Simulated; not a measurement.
```cif
data_yc3
_symmetry_space_group_name_H-M 'Pm-3m'
_symmetry_Int_Tables_number 221
_cell_length_a 3.4934
_cell_length_b 3.4934
_cell_length_c 3.4934
_cell_angle_alpha 90.000
_cell_angle_beta 90.000
_cell_angle_gamma 90.000
_cell_volume 42.63
loop_
_atom_site_label
_atom_site_type_symbol
_atom_site_symmetry_multiplicity
_atom_site_Wyckoff_symbol
_atom_site_fract_x
_atom_site_fract_y
_atom_site_fract_z
_atom_site_occupancy
Y1 Y 1 a 0.00000 0.00000 0.00000 1
C1 C 3 c 0.00000 0.50000 0.50000 1
_calc_subject 'YC3 (built on the sites of a database entry of InC3): from the cell to its phonons'
_calc_method 'DFT PBEsol, scalar-relativistic, plane waves, PAW'
_calc_program 'unnamed code'
_calc_settings_of_one_run 'cutoff 420 eV, 10×10×10 k-mesh, 2×2×2 q-mesh, Methfessel-Paxton occupations, smearing width 0.15 eV'
_calc_cost '2 runs, 20 s in all on 8 threads of Intel Xeon 6975P-C (Granite Rapids), shared host (the runs of this entry)'
_calc_notes 'The structure was built from a prototype and need not be the compound’s stable phase. The program’s warnings: vibrations at or below zero. With no gap, or one that is small against the smearing, the frequencies hang on the k mesh and the smearing, most of all near Kohn anomalies. The phonon runs are without spin polarisation, although the cell has an odd electron count. The starting cell was built on a prototype and not taken from a measurement, so the phase need not exist. The q mesh stands for a supercell only 7.0 Å across, so branches between the solved wavevectors are rough. These are harmonic frequencies at zero temperature: anharmonic shifts, linewidths and thermal expansion are left out.'
_calc_space_group_within_0p01_a 'Pm-3m'
_calc_volume_per_atom '10.7 Å³'
_calc_electronic_character 'no gap on this mesh'
_calc_highest_optical_mode_at_the_zone_centre_no_lo_to_term '448 cm⁻¹'
_calc_lowest_optical_zone_centre_mode '-517 cm⁻¹'
_calc_lowest_mode_on_the_q_mesh_acoustic_modes_at_gamma_apart '-798 cm⁻¹'
_calc_highest_frequency_on_the_path_or_at_a_solved_wavevector '479 cm⁻¹'
_calc_imaginary_modes_on_the_2x2x2_q_mesh 'yes'
```

[Logs are printed without paths, hosts, clocks, repeated set-up lines and the standing remarks that a program may print on its own settings, such as how far it seeks lower states.]

[Hosts, paths, dates, database ids (printed as entryN), source tags and the programs' standing remarks are cut or masked in the printed files.]
